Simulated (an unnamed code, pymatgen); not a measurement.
# Powder indexing, worked

The list is the powder pattern of one crystalline phase, taken with neutrons of λ = 1.494 Å (absorption by In left out). It contains In, O and H. Its calculated density is 3.97 g/cm³.

Simulated with pymatgen: kinematic powder neutron diffraction, constant wavelength, bound coherent scattering lengths of natural elements, Lorentz factor 1/(sin² θ cos θ), nuclear scattering alone; isotropic B of 1.09 Å² (In), 1.89 Å² (O) and 2.1 Å² (H). Listed are lines of intensity 0.5 or more between 1° and 40°.

| 2θ (°) | I |
| --- | --- |
| 16.754 | 100.0 |
| 26.627 | 1.0 |
| 26.627 | 1.0 |
| 26.627 | 1.0 |
| 31.597 | 5.5 |
| 31.602 | 6.5 |
| 31.621 | 6.5 |
| 31.630 | 5.6 |
| 31.649 | 5.6 |
| 31.653 | 6.5 |
| 33.880 | 10.7 |

**Task.** Index the lines, give the cell and say what the absences tell of the space group.

The lines index on triclinic axes, where 1/d² = h²a*² + k²b*² + l²c*² + 2kl b*c* cos α* + 2hl a*c* cos β* + 2hk a*b* cos γ*. Least squares over the listed lines gives a*² = 0.095030, b*² = 0.095032, c*² = 0.038036, 2b*c* cos α* = 0.000037, 2a*c* cos β* = -0.000230 and 2a*b* cos γ* = -0.095030 Å⁻².

```
2θ (°)  1/d² obs     hkl  1/d² calc
16.754   0.03804     001    0.03804
26.627   0.09503     010    0.09503
26.627   0.09503     100    0.09503
26.627   0.09503     110    0.09503
31.597   0.13283     101    0.13284
31.602   0.13288     111    0.13287
31.621   0.13303  0 1 -1    0.13303
31.630   0.13310     011    0.13310
31.649   0.13326  1 1 -1    0.13326
31.653   0.13329  1 0 -1    0.13329
33.880   0.15214     002    0.15214
```

Cell: a = 3.7457 Å, b = 3.7457 Å, c = 5.1275 Å, α = 89.96°, β = 89.88°, γ = 60.00°; volume 62.3 Å³. Any other cell of this lattice indexes as well.

In the true structure no condition holds for general hkl: the lattice is primitive. The space group sets no further condition on zones or rows. Absences alone leave P1 and P-1; intensities must choose among them.

The cell's mass is ρV/1.6605 = 149 u, which 1 × InH2O2 (148.83 u each) matches.

The pattern was computed from this structure, InH2O2, P-1 (no. 2):

| site | atom | x | y | z |
| --- | --- | --- | --- | --- |
| 1f | In | 1/2 | 0 | 1/2 |
| 2i | O | 0.1662 | 0.6667 | 0.7125 |
| 2i | H | 0.1658 | 0.6669 | 0.9040 |

A made-up structure: cell and coordinates come from a PBE relaxation of a made-up starting structure.

Wall times of the underlying runs (InH2O2), all on 4 threads of Arm Neoverse V2, shared host:

| program | run | level | atoms | k-mesh | cutoff | wall time |
| --- | --- | --- | --- | --- | --- | --- |
| pymatgen | neutron powder pattern | – | – | – | – | 1.1 s |
| unnamed code | cell relaxation | PBE | 5 | 8×8×5 | 420 eV | 47 s |

[Logs are printed without paths, hosts, clocks, repeated set-up lines and the standing remarks that a program may print on its own settings, such as how far it seeks lower states.]

[A formula made up here can match a known compound.]
